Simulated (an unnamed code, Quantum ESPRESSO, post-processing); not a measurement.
Entries from a set of simulations; values are calculated unless marked as measured.

## Ballistic transmission: Cu(111) with one reversed stacking step (an intrinsic fault)

The cell holds 14 atoms: 14 Cu. Its edges and angles: a = 2.574 Å, b = 2.574 Å, c = 29.422 Å, α = 90.0°, β = 90.0°, γ = 60.0°. It derives from Cu. Regions: left lead, 6 atoms (6 Cu); channel, 2 atoms (2 Cu); right lead, 6 atoms (6 Cu). The structure is stacked along c, and the current runs across the ab planes.

```
method                                                     : plane-wave DFT, PBE, GBRV ultrasoft pseudopotentials (and 3 further levels or steps)
program                                                    : Quantum ESPRESSO 7.5, the unnamed code and post-processing
settings of one run                                        : cutoff 40 Ry, smearing, Marzari-Vanderbilt smearing, smearing width 0.01 Ry, SCF threshold 1.00e-7 Ry, gbrv-pbe-1.5 potentials, 11×11×1 k-mesh
notes                                                      : The mean rests on 10 distinct points, the heaviest weighing 0.19, and the mesh was not tested, so even the second digit is unsure. The geometry is as built, not relaxed, and the leads are short.
conductance from T at the Fermi level, a cell (G₀ = 2e²/h) : 0.855 G₀
conductance per area                                       : 1155 S/μm²
lead channels per spin                                     : 0.89
the same conductance by unnamed                            : 0.857 G₀
```

The junction conducts 0.855 G₀ a cell at the Fermi level (PBE, GBRV ultrasoft). At the Fermi level the junction passes 96 % of what the leads offer, nearly all.

Measured cost of this study's runs, whether or not they are used above (PBE, Cu, 14 atoms), on shared hosts:

| program | run | k-mesh | cutoff | hardware | wall time |
| --- | --- | --- | --- | --- | --- |
| unnamed code | SCF and transmission | 11×11×1 | 420 eV | 8 threads of Arm Neoverse V2 | 5.9 s |

Each time is that of one step. Some steps read the files of earlier runs, which need not all be listed here.

[Logs are printed without paths, hosts, clocks, repeated set-up lines and the standing remarks that a program may print on its own settings, such as how far it seeks lower states.]

[Hosts, paths, dates, database ids (printed as entryN), source tags and the programs' standing remarks are cut or masked in the printed files.]

[Maps of the electrostatic potential energy from the unnamed code leave out the sawtooth potential of an applied field or a dipole correction, so their vacuum need not be flat; planar profiles and work functions include it.]
